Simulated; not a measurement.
# WO2 (2H monolayer): band gap by G0W0 on PBEsol

Aim: the quasiparticle gap of WO2 (2H monolayer), starting from PBEsol.

Calculated with an electronic-structure code; PBEsol, then G0W0 on it, plane waves, PAW.

### 1. Set-up

The cell holds 3 atoms: 1 W and 2 O. Its edges and angles: a = 2.808 Å, b = 2.808 Å, c = 28.100 Å, α = 90.0°, β = 90.0°, γ = 120.0°. Vacuum lies along c.

The structure was relaxed with PBEsol. The runs that relaxed it are not among those shown. Spin-orbit coupling is left out unless a step names it. The Coulomb interaction is cut off across the vacuum.

The logs state that the PAW files were generated under PBE.

### 2. Bands along the symmetry lines

Levels along a band path and on the mesh show where this functional puts the band edges.

This step: DFT, PBEsol, plane waves, PAW; PAW set soft_1.

File input.yaml:

```yaml
crystal:
  lattice:
    - [2.8079840141, 0.0, 0.0]
    - [-1.4039920071, 2.4317854897, 0.0]
    - [0.0, 0.0, 28.1]
  atoms:
    - { symbol: W, position: [0.3333333333, 0.6666666667, 0.5] }
    - { symbol: O, position: [0.6666666667, 0.3333333333, 0.543690874] }
    - { symbol: O, position: [0.6666666667, 0.3333333333, 0.456309126] }
  periodic: [true, true, false]
kpoints:
  mp_grid: { grid: [9, 9, 1] }
  band_path:
    path:
      - [0, 0, 0]
      - [0.5, 0, 0]
      - [0.3333333333333, 0.3333333333333, 0]
      - [0, 0, 0]
    npoints: 10
hamiltonian:
  xc: pbesol
  pseudopotentials: { kind: paw, paw: { folder: soft_1 }, xc_functional: pbe }
scf:
  occupations: { method: fermi_dirac, width: 0.02 }
  n_extra_bands: 5
output:
  eigenvalues: true
  write_density: true
  write_potential: true
  elf: true
  volumetric_format: npy
```

Run with:

```
$ dft run input.yaml --threads 4 --pin off --max-ram 17510MiB --backend cpu --events-out ev --progress --plain --runs-dir out
```

Numbers of over 12 decimals in the logs are rounded to 6 here.

The program printed:

```text
scf.n_extra_bands = 5 over 13 filled bands (N_el = 26.0): the run solves 18 bands
Engine: dft, aarch64-unknown-linux-gnu
Pseudopotentials: kind: paw
Pseudopotential: W, paw, valence charge 14, recommended cutoff 420 eV (normal), soft_1/W.paw
Pseudopotential: O, paw, valence charge 6, recommended cutoff 420 eV (normal), soft_1/O.paw
Functional definition: PBEsol
  exchange = pbesol_x
  correlation = pbesol_c
Crystal: 3 atoms, lattice volume = 191.878 Å³
Basis set: ecut = 420 eV, 3777 PW (Γ)
Bands: 18, of which v1, the nominal top of the filled ones, is band 13 counted from 1 (12 counted from 0)
Symmetry: 12 space group operations
Space group: P-6m2 (ITA 187), of the structure as read, at distance tolerance 5.8e-5 Å
k-points: 12 of 81 (time reversal used)
Non-local potential: W, projectors of the file, l = 0: 3, l = 1: 2, l = 2: 2, l = 3: 1
Non-local potential: O, projectors of the file, l = 0: 2, l = 1: 2, l = 2: 1
PAW form: soft (Blöchl's): semilocal exchange-correlation on the pseudo side does not see the compensation charge
PAW frozen core: W, regenerated for the run's functional, and the local potential with it (the file was generated under x = pbe(κ = 0.804, μ = 0.219515), c = pbe(β = 0.066725))
PAW frozen core: O, regenerated for the run's functional, and the local potential with it (the file was generated under x = pbe(κ = 0.804, μ = 0.219515), c = pbe(β = 0.066725))
PAW one-centre angular grid: W, 590 points (default); XC on 64 Gauss nodes
PAW one-centre angular grid: O, 110 points (default); XC on 64 Gauss nodes
Initial density: superposition of atomic densities (neutral atoms: chi_scale 0, normalization atom)
Initial wavefunctions: pseudopotential atomic-orbital guess
Functional: x = pbesol(κ = 0.804, μ = 0.123457), c = pbesol(β = 0.046)
SCF iter   1: F=—  HF=-11382.343324 eV  |F-HF|=—  |Δ(HF+E_count)|=         —  Δρ=6.68e-2  dr2=9.21e0  ethr=3.10e-3  ⟨swp⟩=14.4  Hψ=2038  notcnv=0
preconditioner: auto → none  [insulator: Δε(μ)=1.940 eV  Ē_g=14.319 eV  σ=0.020 eV  W_gap=1.00  n_scr=16 (ndim 8)  ℏωp=11.4 eV  f_vac=0.795  D(μ)=0.00/eV (n_scr^D=0)  ε∞_Penn≈1.6]
SCF iter   2: F=—  HF=-11382.647089 eV  |F-HF|=—  |Δ(HF+E_count)|=   3.04e-1  Δρ=7.88e-2  dr2=1.34e1  ethr=3.10e-3  ⟨swp⟩=6.6  Hψ=983  notcnv=0  defer=12
preconditioner: auto → LDOS  [insulator: Δε(μ)=0.125 eV  Ē_g=11.962 eV  σ=0.020 eV  W_gap=0.91  n_scr=16 (ndim 8)  ℏωp=11.4 eV  f_vac=0.802  D(μ)=0.14/eV (n_scr^D=2)  ε∞_Penn≈1.9  β→1.0]
SCF iter   3: F=—  HF=-11380.235479 eV  |F-HF|=—  |Δ(HF+E_count)|=    2.41e0  Δρ=1.18e-2  dr2=7.90e-2  ethr=3.10e-3  ⟨swp⟩=5.3  Hψ=769  notcnv=0  defer=11
SCF iter   4: F=—  HF=-11380.225103 eV  |F-HF|=—  |Δ(HF+E_count)|=   1.04e-2  Δρ=2.40e-3  dr2=1.16e-2  ethr=3.04e-4  ⟨swp⟩=4.3  Hψ=701  notcnv=0  defer=12
SCF iter   5: F=—  HF=-11380.223374 eV  |F-HF|=—  |Δ(HF+E_count)|=   1.73e-3  Δρ=8.51e-4  dr2=2.44e-3  ethr=4.45e-5  ⟨swp⟩=3.1  Hψ=468  notcnv=0  defer=12
SCF iter   6: F=—  HF=-11380.222892 eV  |F-HF|=—  |Δ(HF+E_count)|=   4.81e-4  Δρ=1.95e-4  dr2=8.94e-5  ethr=9.37e-6  ⟨swp⟩=3.8  Hψ=523  notcnv=0  defer=12
SCF iter   7: F=—  HF=-11380.222965 eV  |F-HF|=—  |Δ(HF+E_count)|=   7.26e-5  Δρ=3.31e-5  dr2=2.12e-6  ethr=3.44e-7  ⟨swp⟩=3.8  Hψ=443  notcnv=0  defer=12
SCF iter   8: F=—  HF=-11380.222965 eV  |F-HF|=—  |Δ(HF+E_count)|=   3.19e-7  Δρ=9.32e-6  dr2=2.69e-7  ethr=8.15e-9  ⟨swp⟩=3.8  Hψ=488  notcnv=0  defer=12
SCF iter   9: F=-11380.222965 eV  HF=-11380.222965 eV  |F-HF|=7.57e-10  |Δ(HF+E_count)|=   5.53e-8  Δρ=8.12e-7  dr2=6.23e-10  ethr=3.85e-10  ⟨swp⟩=18.0  Hψ=1132  notcnv=0
SCF 1 converged in 9 iterations: F = -11380.222965 eV  dr2 = 6.23e-10
  greatest PAW one-centre occupation: 0.999 electrons in one spin orbital (limit 2), on the W atom at site 0 (counted from 0), in its partial waves of l = 0
NSCF: frozen V_eff on 31 k-points
WARN: The output density's exchange-correlation potential varies sharply where the density is thin. Do not read a vacuum level from v_tot or v_xc, or from such a field of the output density. On a cell that repeats whose density bears no net charge and no dipole along the vacuum's axis use v_es (v_loc + v_h of the components); under efield.dipole_correction with no amplitude use v_es + v_field, which holds any externa [...]
SCF converged after 9 iterations
Free energy (F): -11380.222965 eV
Harris-Foulkes:  -11380.222965 eV  (|F-HF|=7.57e-10)
Internal energy: -11380.222965 eV  (E = F + TS)
E sigma→0 (E₀):  -11380.222965 eV
Fermi energy:    -5.605160 eV
--- Per-component energies (eV) ---
  E_band       = -704.778490
  E_kinetic    = 757.430907
  E_local      = -54345.148109  (includes V_loc(G=0)·N_el)
  E_nonlocal   = 81.855631
  E_hartree    = 26731.147348
  E_xc         = -406.937085
  E_vxc        = -412.008820  (∫ρ·V_xc dr)
  E_paw        = -8763.932854  (= ΣΔE_a)
  E_vpaw       = -249.205379  (= ΣTr[D̂ρ^β])
  E_aug_tail   = 0.001698  (compensation charges beyond the density's cutoff)
  E_ewald      = 24565.067065
  E_core_change = 0.292434  (= ΣΔE_core)
  E_smearing   = -0.000000  (= −TS)
  E_closure    = -0.000000  (closes the sum)
  Σ components = -11380.222965   (vs F -11380.222965, Δ=0.00e0)
--- Band table (eV; the first three rows and the last of 12) ---
  k-point 0: bands = [... 9 lower, -10.9188, -10.9188, -9.9467, -6.3155, -4.3543, -4.3543, -3.3879, -3.3186, ... 1 higher]
  k-point 1: bands = [... 9 lower, -11.3702, -11.1615, -9.6942, -6.7485, -4.2911, -4.1173, -3.5062, -2.9830, ... 1 higher]
  k-point 2: bands = [... 9 lower, -11.7004, -11.5193, -9.6245, -7.7378, -4.0068, -3.6157, -3.4523, -2.2205, ... 1 higher]
  k-point 11: bands = [... 9 lower, -12.1719, -10.8392, -10.3144, -7.9497, -4.8810, -1.7214, -1.6001, -1.1146, ... 1 higher]
```

Elapsed: 5.5 s, on 4 threads of Arm Neoverse N1, shared host; peak memory 0.41 GiB; 20 s of CPU time.

Numbers from this step:

* filled bands: 13
* gap: 1.434 eV
* valence top at: Γ
* conduction bottom at: K
* least direct gap: 1.961 eV
* cell height: 28.1 Å
* thickness between outer atoms: 2.455 Å
* ionisation potential (top face): 6.315 eV
* electron affinity (top face): 4.881 eV

Over mesh and path the gap is 1.434 eV, from k = Γ to k = (0.333, 0.333, 0.000). The least direct gap found is 1.961 eV, at k = Γ. The program's warnings for this run: xc potential rough in thin density.

Electronic bands along the path, in eV, zero at the top of the highest nominally filled band:

```
  point  band 10  band 11  band 12  band 13  band 14  band 15  band 16  band 17
      Γ    -4.60    -4.60    -3.63     0.00     1.96     1.96     2.93     3.00
halfway    -5.53    -5.02    -3.34    -1.64     2.44     2.82     2.96     4.30
      M    -6.25    -4.08    -3.62    -1.48     3.36     3.76     3.82     5.34
halfway    -5.21    -4.63    -3.68    -1.76     2.36     4.15     4.40     5.24
      K    -5.86    -4.52    -4.00    -1.63     1.43     4.59     4.72     5.20
halfway    -5.48    -4.83    -3.23    -1.99     2.51     3.11     3.13     4.54
      Γ    -4.60    -4.60    -3.63     0.00     1.96     1.96     2.93     3.00
```

Valence density in the ca plane at fractional y = 0.333, with atoms of O within 0.2 Å of it. It is the smooth field of the valence electrons, not physical close to the nuclei.

Ten steps, logarithmic in the rise over the least value, from '0' (0.0 e/Å³) to '9' (7.7 e/Å³), each cell a mean:
```
00000000000000000124665444565310000000000000
00000000000000000147986445798520000000000000
00000000000000000148996445899620000000000000
00000000000000000147886445787520000000000000
00000000000000000024554444565310000000000000
00000000000000000012334554332100000000000000
00000000000000000001234665321000000000000000
00000000000000000012334554432100000000000000
```
Columns run along c (16.0 Å, from fractional 0.19 to 0.76 of the cell), rows up along a (2.8 Å). Atoms in or near the plane, at fractional coordinates: O at (0.54, 0.67), O at (0.46, 0.67).

Electrostatic potential energy in the ca plane at fractional y = 0.333, with atoms of O within 0.2 Å of it. With pseudopotentials it is smooth inside the atoms' cores, unlike the true potential.

Ten even steps from '0' (-41 eV) to '9' (0 eV), each cell a mean:
```
99999999999999999997446656546999999999999999
99999999999999999983004776101799999999999999
99999999999999999981002775000699999999999999
99999999999999999994005776101799999999999999
99999999999999999998656556657999999999999999
99999999999999999999875224689999999999999999
99999999999999999999874113689999999999999999
99999999999999999999875324689999999999999999
```
Columns run along c (16.0 Å, from fractional 0.19 to 0.76 of the cell; values clipped at the 3rd and 97th percentile), rows up along a (2.8 Å). Atoms in or near the plane, at fractional coordinates: O at (0.54, 0.67), O at (0.46, 0.67).

### 3. One-shot GW

G0W0 replaces the xc potential by a self-energy built once from the orbitals of the start. Levels are corrected in the window of bands that the input names, at points of the mesh.

This step: G0W0 on PBEsol, plane waves, PAW; PAW set soft_1.

input.yaml, the sections that differ from step 2:

```yaml
kpoints:
  mp_grid: { grid: [6, 6, 1] }
scf:
  occupations: { method: fixed }
  convergence: { dr2_threshold: 1.0e-10 }
gw:
  n_empty_bands: 372
  ecut_chi: 90.0
  qp_bands: [v2, c2]
  qp_kpoints: band_edges
  screening: { model: contour_deformation }
# crystal, hamiltonian: as in step 2
# output: removed
```

The program printed:

```text
[...]
Crystal: 3 atoms, lattice volume = 191.878 Å³
Basis set: ecut = 420 eV, 3777 PW (Γ)
Bands: 17, of which v1, the nominal top of the filled ones, is band 13 counted from 1 (12 counted from 0)
Symmetry: 12 space group operations
[...]
k-points: 7 of 36 (time reversal used)
[...]
SCF iter   1: F=—  HF=-11382.342935 eV  |F-HF|=—  |Δ(HF+E_count)|=         —  Δρ=6.68e-2  dr2=9.21e0  ethr=3.10e-3  ⟨swp⟩=7.9  Hψ=827  notcnv=0  defer=10
[...]
SCF iter  11: F=-11380.222976 eV  HF=-11380.222976 eV  |F-HF|=7.28e-12  |Δ(HF+E_count)|=  1.07e-10  Δρ=1.41e-7  dr2=5.35e-11  ethr=1.00e-12  ⟨swp⟩=12.4  Hψ=684  notcnv=0
SCF 1 converged in 11 iterations: F = -11380.222976 eV  dr2 = 5.35e-11
[...]
NSCF: frozen V_eff on 7 k-points
G₀W₀ screening: q 1/7
[... further progress lines ...]
SCF converged after 11 iterations
Free energy (F): -11380.222976 eV
[...]
Internal energy: -11380.222976 eV  (E = F + TS)
E sigma→0 (E₀):  -11380.222976 eV
Fermi energy:    -6.316725 eV
[...]
--- Band table (eV; the first three rows and the last of 7) ---
  k-point 0: bands = [... 9 lower, -10.9206, -10.9206, -9.9483, -6.3167, -4.3550, -4.3550, -3.3891, -3.3201]
  k-point 1: bands = [... 9 lower, -11.7191, -11.4169, -9.6119, -7.2301, -4.1886, -3.8695, -3.5511, -2.6283]
  k-point 2: bands = [... 9 lower, -12.2226, -10.8441, -9.7971, -8.2794, -3.3600, -3.1997, -2.9868, -1.4703]
  k-point 6: bands = [... 9 lower, -12.1731, -10.8412, -10.3162, -7.9495, -4.8826, -1.7227, -1.6002, -1.1162]
--- G₀W₀: contour deformation, 7 samples at zero and on the imaginary axis and 2 off it, 36 q-points, 372 empty bands' worth ---
  eigenvalues of the whole cell's RPA ε∞ on this k-mesh (on a slab, of 1 + 4πα/V) = 1.1170, 2.8210, 2.8210; static W/v taken at q = 0 is 0.560069
  bands read: the sum over 385 bands ends inside a degenerate multiplet in 1 slot, whose members it reads at an even weight; the widest, k=0: bands 385 to 386 (counted from 1) at 1/2 each
  gw.qp_kpoints: band_edges: 6 of 7 stored k-points solved, in 1 pass; an edge of the gap read off the rows below is read off those points alone
    valence top: of the k-points left out ik 5 came nearest to being solved in a further pass, in band 13 (counted from 1, as in the quasiparticle table): it holds the edge there only if its correction is more favourable than any solved in that band by at least 2.006 eV; those differ by 0.119 eV
    conduction bottom: of the k-points left out ik 5 came nearest to being solved in a further pass, in band 14 (counted from 1, as in the quasiparticle table): it holds the edge there only if its correction is more favourable than any solved in that band by at least 1.102 eV; those differ by 0.109 eV
    ik  band        ε_KS         Σx   Σc(E_QP)       V_xc       Z   E_QP_lin       E_QP  E_QP is
     0    12     -9.9483   -25.0730     4.9720   -19.5961  0.7019   -10.4627   -10.4532  root
     0    13     -6.3167   -21.9551     1.3354   -20.4292  0.7444    -6.5080    -6.5073  root
     0    14     -4.3550   -18.2066    -3.3410   -22.5692  0.7366    -3.3004    -3.3334  root
     0    15     -4.3550   -18.2066    -3.3410   -22.5692  0.7366    -3.3004    -3.3334  root
     1    12     -9.6119   -25.8759     4.8774   -20.5448  0.7080   -10.0723   -10.0656  root
     1    13     -7.2301   -22.7649     1.7410   -20.8097  0.7384    -7.4453    -7.4443  root
     1    14     -4.1886   -17.9312    -3.6272   -22.5754  0.7388    -3.1381    -3.1716  root
     1    15     -3.8695   -17.3237    -3.6501   -21.9422  0.7347    -2.8691    -2.9011  root
     2    12     -9.7971   -26.1707     5.0306   -20.6760  0.7010   -10.2685   -10.2612  root
     2    13     -8.2794   -22.0544     1.9893   -19.7644  0.7345    -8.5825    -8.5800  root
     2    14     -3.3600   -17.7536    -4.4311   -23.1890  0.7363    -2.3169    -2.3557  root
     2    15     -3.1997   -17.6598    -4.2369   -22.8773  0.7213    -2.1784    -2.2191  root
     3    12     -9.9345   -26.4024     5.1685   -20.7623  0.6978   -10.4140   -10.4061  root
     3    13     -7.7947   -22.3242     2.0754   -19.9396  0.7429    -8.1065    -8.1040  root
     3    14     -2.9589   -17.9570    -4.6199   -23.5438  0.7162    -1.9497    -1.9920  root
     3    15     -2.5524   -15.6816    -5.1008   -21.8444  0.7286    -1.4431    -1.4904  root
     4    12     -9.5510   -26.3978     4.9279   -21.0337  0.7081    -9.9937    -9.9872  root
     4    13     -8.3058   -22.3214     1.9689   -20.0786  0.7315    -8.5818    -8.5797  root
     4    14     -3.8044   -17.2723    -3.7892   -22.0371  0.7385    -2.7965    -2.8287  root
     4    15     -3.2085   -15.5110    -5.0696   -21.6292  0.7429    -2.1180    -2.1599  root
     6    12    -10.3162   -26.6526     5.2339   -20.9560  0.6880   -10.7870   -10.7788  root
     6    13     -7.9495   -22.0519     1.3754   -20.4730  0.7465    -8.1539    -8.1530  root
     6    14     -4.8826   -17.3664    -3.5864   -21.8656  0.7502    -3.9456    -3.9698  root
     6    15     -1.7227   -17.1610    -5.8312   -24.0686  0.6968    -0.5929    -0.6464  root
```

Wall time 3.5 min (4 threads); peak memory 2.5 GiB.

This step gave:

```
bands summed                                    : 385
plane waves in the screening matrix             : 367
q-points in the mesh                            : 36
G0W0 gap over the corrected points              : 2.537 eV
k of the valence top                            : 0, 0, 0
k of the conduction bottom                      : 0.3333, 0.3333, 0
starting gap on the mesh                        : 1.434 eV
Z at the valence top                            : 0.7444
Z at the conduction bottom                      : 0.7502
least direct G0W0 gap over the corrected points : 3.174 eV
```

Over 6 of 7 irreducible mesh points the G0W0 gap is 2.537 eV, from k = Γ to k = (0.333, 0.333, 0.000). The PBEsol gap of this run on the mesh is 1.434 eV. The two states that bound the G0W0 gap lie that far apart at the start, so the correction of the gap is 2.537 − 1.434 = +1.103 eV. The start of this run differs from the step before in mesh (9×9×1 and 6×6×1).

Labels follow the order of the start: v1 is the top filled band, c1 the lowest empty one; levels that stay degenerate share a row, the window can cut a multiplet, doubted levels are not marked in this list, bands outside the window were not corrected, and the list may be a part of the corrected levels. Levels before and after the correction, in eV, zero at the valence-band top of each column:

```csv
,conduction bottom,valence top
Kohn-Sham,1.43,0.00
G0W0,2.54,0.00
```

|  | level | occupation | energy (eV) |
| --- | --- | --- | --- |
| Kohn-Sham | Γ v2 | 2 | -3.632 |
| Kohn-Sham | Γ v1 | 2 | 0.000 |
| Kohn-Sham | Γ c1-c2 | 0 | 1.962 |
| Kohn-Sham | (0.333 0.333 0) v2 | 2 | -4.000 |
| Kohn-Sham | (0.333 0.333 0) v1 | 2 | -1.633 |
| Kohn-Sham | (0.333 0.333 0) c1 | 0 | 1.434 |
| Kohn-Sham | (0.333 0.333 0) c2 | 0 | 4.594 |
| G0W0 | Γ v2 | 2 | -3.946 |
| G0W0 | Γ v1 | 2 | 0.000 |
| G0W0 | Γ c1-c2 | 0 | 3.174 |
| G0W0 | (0.333 0.333 0) v2 | 2 | -4.272 |
| G0W0 | (0.333 0.333 0) v1 | 2 | -1.646 |
| G0W0 | (0.333 0.333 0) c1 | 0 | 2.537 |
| G0W0 | (0.333 0.333 0) c2 | 0 | 5.861 |

The parts of the quasiparticle energy for the two states that bound the G0W0 gap, in eV on the run's own scale (QP = start + Σx + Σc − Vxc, with Σc at the quasiparticle energy):

```csv
edge,k,band,start,Σx,Σc,Vxc,Z,QP
valence top,Γ,13,−6.317,−21.955,1.335,−20.429,0.744,−6.507
conduction bottom,"(0.333, 0.333, 0.000)",14,−4.883,−17.366,−3.586,−21.866,0.750,−3.970
```

(Continued in part 2 of 2.)

[Paths, hosts, dates, memory and timing lines, banners, echoed tables and standing remarks are left out of the program output.]

[Logs are printed without paths, hosts, clocks, repeated set-up lines and the standing remarks that a program may print on its own settings, such as how far it seeks lower states.]

[Runs of the session that timed out or met a known fault of the program may be left out.]

[Cells called generated may have been cut or substituted from an entry of the Crystallography Open Database or the Materials Project.]

[Hosts, paths, dates, database ids (printed as entryN), source tags and the programs' standing remarks are cut or masked in the printed files.]
